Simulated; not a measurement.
# What other settings do to the phonons of (InP)3(CuI)1 [001] superlattice, started as zinc blende, part 2 of 2

Which inputs matter for the phonons of (InP)3(CuI)1 [001] superlattice, started as zinc blende, and which break the run?

DFT PBE, scalar-relativistic, plane waves, PAW.

So far. Step 2 (Zone-centre response): Before it was imposed, the acoustic sum rule was missed by 7.5e-5 eV/Å². Small misses are needed for a sound result but don't prove that mesh and cutoff are converged. The lowest optical mode is real, 9.7 cm⁻¹.

The structure was built from a prototype and need not be the compound's stable phase.

### Step 4. Test: cold smearing 0.2 eV

The change under test: cold smearing 0.2 eV. Smearing changes how the states near the Fermi level or the gap screen a displacement. Against the base run the input also has a 2×2×1 q mesh.

File input.yaml:

```yaml
crystal:
  lattice:
    - [2.9979694068, 2.9979694068, 0.0]
    - [-3.0168028187, 3.0168028187, 0.0]
    - [0.0, 0.0, 12.5151913728]
  atoms:
    - { symbol: Cu, position: [0.5, 0.5, 0.6636139262] }
    - { symbol: I, position: [0.0, 0.5, 0.8757368125] }
    - { symbol: In, position: [0.0, 0.0, 0.0336842523] }
    - { symbol: In, position: [0.5, 0.5, 0.2702571063] }
    - { symbol: In, position: [0.0, 0.0, 0.5072917353] }
    - { symbol: P, position: [0.5, 1.0, 0.1447514181] }
    - { symbol: P, position: [0.0, 0.5, 0.3815003963] }
    - { symbol: P, position: [0.5, 1.0, 0.623164353] }
kpoints:
  mp_grid: { grid: [8, 8, 4] }
hamiltonian:
  xc: pbe
scf:
  occupations: { method: cold, width: 0.2 }
output:
  eigenvalues: true
phonons:
  method: dfpt
  qmesh: [2, 2, 1]
  temperatures: { t_max: 1000, t_step: 50 }
  qpath:
    path:
      - [[0.0, 0.0, 0.0], [0.5, 0.0, 0.0], [0.5, 0.5, 0.0], [0.0, 0.5, 0.0], [0.0, 0.0, 0.0], [0.0, 0.0, 0.5], [0.5, 0.0, 0.5], [0.5, 0.5, 0.5], [0.0, 0.5, 0.5], [0.0, 0.0, 0.5]]
      - [[0.5, 0.0, 0.0], [0.5, 0.0, 0.5]]
      - [[0.0, 0.5, 0.0], [0.0, 0.5, 0.5]]
      - [[0.5, 0.5, 0.0], [0.5, 0.5, 0.5]]
    npoints: 10
```

Started as:

```sh
$ dft run input.yaml --threads 8 --pin off --max-ram 14336MiB --backend cpu --events-out ev --progress --plain --runs-dir out
```

Numbers of over 12 decimals in the logs are rounded to 6 here.

Log:

```text
[...]
Crystal: 8 atoms, lattice volume = 226.382 Å³
Basis set: ecut = 420 eV, 4393 PW (Γ), exchange–correlation on 60×60×180 points (8 copies of the dense FFT grid, shifted against one another)
Bands: 54, of which v1, the nominal top of the filled ones, is band 45 counted from 1 (44 counted from 0)
Symmetry: 4 space group operations
k-points: 75 of 256 (time reversal used)
[...]
SCF iter   1: F=—  HF=-33199.653877 eV  |F-HF|=—  |Δ(HF+E_count)|=         —  Δρ=4.42e-3  dr2=1.77e-1  ethr=1.77e-3  ⟨swp⟩=7.9  Hψ=17063  notcnv=0
[...]
SCF iter  17: F=-33199.702374 eV  HF=-33199.702374 eV  |F-HF|=7.28e-12  |Δ(HF+E_count)|=    0.00e0  S|Δr|=    0.00e0  Δρ=2.85e-8  dr2=1.82e-12  ethr=1.00e-12  ⟨swp⟩=15.4  Hψ=24850  notcnv=0
SCF 1 converged in 17 iterations: F = -33199.702374 eV  dr2 = 1.82e-12
[...]
phonons: the bands overlap, so this run is a metal and interpolates without the dipole-dipole term. If the crystal is really an insulator or semiconductor, its LO-TO splitting is missing
NSCF: frozen V_eff on 75 k-points
WARN: eigensolver did not converge (k=10): 1 band(s) unlocked after 2 eigensolves, warm-restarted (20 sweeps on the last) at ethr=3.24e-12 eV (storage-precision floor; scheduled 1.00e-12 eV) (lowest unlocked band 53, counted from 0; max residual 1.18e-5 eV among the unlocked bands, 1.18e-5 eV over every band; other slots of this pass that fall short are told together in one closing line; warning suppressed until the next SCF loop or pass starts)
WARN: eigensolver did not converge in 7 slots of this pass, the one above among them; of largest residual over every band (k=31): 1 band(s) unlocked (lowest unlocked band 53, counted from 0; max residual 1.17e-3 eV among the unlocked bands, 1.17e-3 eV over every band); of lowest unlocked band (k=10): band 53
[...]
DFPT response loops at q = (0, 0, 0) (fractional): preconditioner auto → Kerker (q_TF=auto, 2.340 Å⁻¹) (partly filled bands, converged f_vac=0.065); β = 1.00, the filter's whole step (`scf.mixing.beta` (0.50) is not read by the response loops under this deck's `scf.mixing.preconditioner`; to damp them name `kerker` or `kerker_dos`, under which they read `scf.mixing.beta`, and type it under 1.00, their step now; both keys bind the ground state too); Broyden in place of MSR1
[...]
SCF converged after 17 iterations
[...]
Free energy (F): -33199.702374 eV
[...]
Internal energy: -33199.744567 eV  (E = F + TS)
E sigma→0 (E₀):  -33199.716438 eV
Entropy (-TS):   0.042194 eV (5.274 meV/atom)
Fermi energy:    6.503512 eV
[...]
--- Band table (eV; the first three rows and the last of 75) ---
  k-point 0: bands = [... 41 lower, 5.4138, 5.9517, 6.2020, 6.3403, 6.5862, 7.8064, 8.1079, 8.7178, ... 5 higher]
  k-point 1: bands = [... 41 lower, 5.4448, 5.8008, 5.9094, 6.3099, 7.0189, 7.8187, 8.0871, 8.6089, ... 5 higher]
  k-point 2: bands = [... 41 lower, 5.4775, 5.5417, 5.8589, 6.2778, 7.3223, 7.8648, 8.0214, 8.4870, ... 5 higher]
  k-point 74: bands = [... 41 lower, 5.1977, 5.4893, 5.5232, 5.7759, 7.5210, 7.8860, 8.5960, 8.7733, ... 5 higher]
--- Phonons (Γ-DFPT): 16 representative perturbations + reference (Σ response iterations 54) ---
  ASR residual: 2.665e-5 → 0.000e0 eV/Å²; symmetrization residual: 1.206e-5 eV/Å²
[...]
--- Phonons (arbitrary-q DFPT): 4 irreducible q on the 2×2×1 mesh ---
  q = [0.0000, 0.0000, 0.0000] (star 1, of the zone-centre solve; hermiticity 2.17e-6, symmetrization 5.36e-13): -0.00 -0.00 0.00 12.09 36.50 40.93 45.79 49.36 57.92 62.33 70.85 92.03 104.55 113.08 161.61 204.50 242.97 252.96 278.64 286.17 299.12 322.97 328.27 432.08
  q = [0.0000, -0.5000, 0.0000] (star 1, 16 solved perturbations in 1416 linear systems a pass and spin channel, the states on 102 of 256 k-point pairs; hermiticity 2.27e-6, symmetrization 6.75e-13): 12.63 41.23 45.37 48.21 49.23 57.01 57.22 65.63 66.06 72.84 100.65 129.26 141.16 148.19 201.16 255.73 263.84 269.99 273.57 286.53 289.99 323.62 325.47 410.85
[...]
sum rule: each row above includes the acoustic sum rule's correction from the zone centre's row sums; it moved no ω² by more than (0.43 cm⁻¹)²
  mesh force constants: q→R imaginary residual 0.00e0; ASR residual 2.665e-5 → 0.000e0 eV/Å²; symmetrization residual 7.105e-15 eV/Å²
  interpolated dispersion: 124 rows × 24 modes
  density of states and harmonic sums: on the 16×16×5 q-mesh, interpolated from the force constants of a 2×2×1 supercell (no non-analytic term)
  largest difference from the sums on the solved wave vectors: F 8.33e-3 eV, S 2.04e-5 and C_V 1.20e-5 eV/K
  zero-point energy: 0.239403 eV/cell   skipped modes (ω ≤ 0): 140, of them read as no rigid motion or as one in doubt: 137 (6.078e-1 modes/cell left out, lowest -36.78 cm⁻¹)   left out of the sums: 2.54e-2 of the cell's modes: C_V's classical limit lies that fraction below 3 k_B per atom; for a crystal, a wire or a layer, F and S can be off by more, and a phonons.interpolated_qmesh denser along its periods is the remedy for the sampling
```

It took 20 min on 8 threads of Intel Xeon Platinum 8259CL at 2.50GHz (Skylake/Cascade Lake), shared host; peak memory 3.9 GiB.

Numbers from this step:

```yaml
sum_rule_residual_before_enforcement: 2.67e-5 eV/Å²
lowest_frequency_on_the_path: -32.76 cm⁻¹
highest_frequency_on_the_path_or_at_a_solved_wavevector: 432.1 cm⁻¹
highest_optical_mode_at_the_zone_centre_no_lo_to_term: 432.1 cm⁻¹
lowest_optical_zone_centre_mode: 12.09 cm⁻¹
lowest_mode_on_the_q_mesh_acoustic_modes_at_gamma_apart: 12.09 cm⁻¹
```

Frequencies (cm⁻¹) solved at each irreducible wavevector; negative means imaginary. Frequencies by wavevector, by row:

```
q in reciprocal lattice units  star  mode 1  mode 2  mode 3  mode 4  mode 22  mode 23  mode 24
                        0 0 0     1       0       0       0    12.1      323    328.3    432.1
                     0 -0.5 0     1    12.6    41.2    45.4    48.2    323.6    325.5    410.9
                     -0.5 0 0     1    32.8    36.4    38.3    44.6    328.6      329    430.4
                  -0.5 -0.5 0     1    48.5      52    52.1    55.2    324.5    325.2    406.9
```

Patterns of degenerate modes are one choice out of their space. The modes at Γ (shares of kinetic energy by element, %):

```
mode  frequency (cm⁻¹)  symmetry  Cu %  I %  In %  P %
   1               0.0  acoustic    10   20    55   15
   2               0.0  acoustic    10   20    55   15
   3               0.0  acoustic    10   20    55   15
   4              12.1        B1    14   73    10    3
   5              36.5        B2    13   24    54   10
   6              40.9        A1    60   26    13    1
   7              45.8        B1    20    6    61   13
   8              49.4        B2     3    5    80   11
   9              57.9        B2    44    0    33   23
  10              62.3        B1    22    1    66   12
  11              70.8        B1    34    0    57   10
  12              92.0        A1    27   13    41   18
  13             104.5        B2     0   51    49    0
  14             113.1        A1     0   17    61   21
  15             161.6        A1     1   22    72    5
  16             204.5        A1     2    0    33   65
  17             243.0        B2     0    0    17   83
  18             253.0        B2     0    0    12   88
  19             278.6        B1     0    0    18   82
  20             286.2        A1     0    0    17   83
  21             299.1        A1     0    0     9   91
  22             323.0        B1     0    0    18   82
  23             328.3        B1     0    0    15   85
  24             432.1        B2    31    0     0   69
```

Displacements in mode 4 (12.1 cm⁻¹), the largest set to 1:
```
Cu1 -0.62 -0.62  0.00
I2   1.00  1.00  0.00
In3 -0.08 -0.08  0.00
In4 -0.18 -0.18  0.00
In5 -0.33 -0.33  0.00
P6  -0.09 -0.09  0.00
P7  -0.20 -0.20  0.00
P8  -0.34 -0.34  0.00
```

Displacements in mode 24 (432.1 cm⁻¹), the largest set to 1:
```
Cu1  0.46 -0.46  0.00
I2   0.00  0.00  0.00
In3  0.00  0.00  0.00
In4  0.00  0.00  0.00
In5  0.00  0.00  0.00
P6   0.00  0.00  0.00
P7   0.02 -0.02  0.00
P8  -1.00  1.00  0.00
```

With cold smearing 0.2 eV the modes at Γ move by up to 61.4 cm⁻¹.

### Step 5. Summary of results

```
highest optical mode at the zone centre (no LO-TO term), base                 : 434 cm⁻¹
lowest optical zone-centre mode, base                                         : 9.7 cm⁻¹
highest optical mode at the zone centre (no LO-TO term), cold smearing 0.2 eV : 432 cm⁻¹
lowest optical zone-centre mode, cold smearing 0.2 eV                         : 12.1 cm⁻¹
```

With a supercell key the run was refused at the start: a supercell asked of linear response. With cold smearing 0.2 eV the modes at Γ move by up to 61.4 cm⁻¹. With no gap, or one that is small against the smearing, the frequencies hang on the k mesh and the smearing, most of all near Kohn anomalies. A semilocal functional can close a gap that the real compound would have, so the metallic treatment may be an artefact of the level. An optical mode within 15 cm⁻¹ of zero is at the mercy of small errors in the force constants, and even its sign is uncertain. Spin-orbit coupling is left out, which can matter for the heavy elements here. The starting cell was built on a prototype and not taken from a measurement, so the phase need not exist. These are harmonic frequencies at zero temperature: anharmonic shifts, linewidths and thermal expansion are left out.

[Logs are printed without paths, hosts, clocks, repeated set-up lines and the standing remarks that a program may print on its own settings, such as how far it seeks lower states.]

[Hosts, paths, dates, database ids (printed as entryN), source tags and the programs' standing remarks are cut or masked in the printed files.]
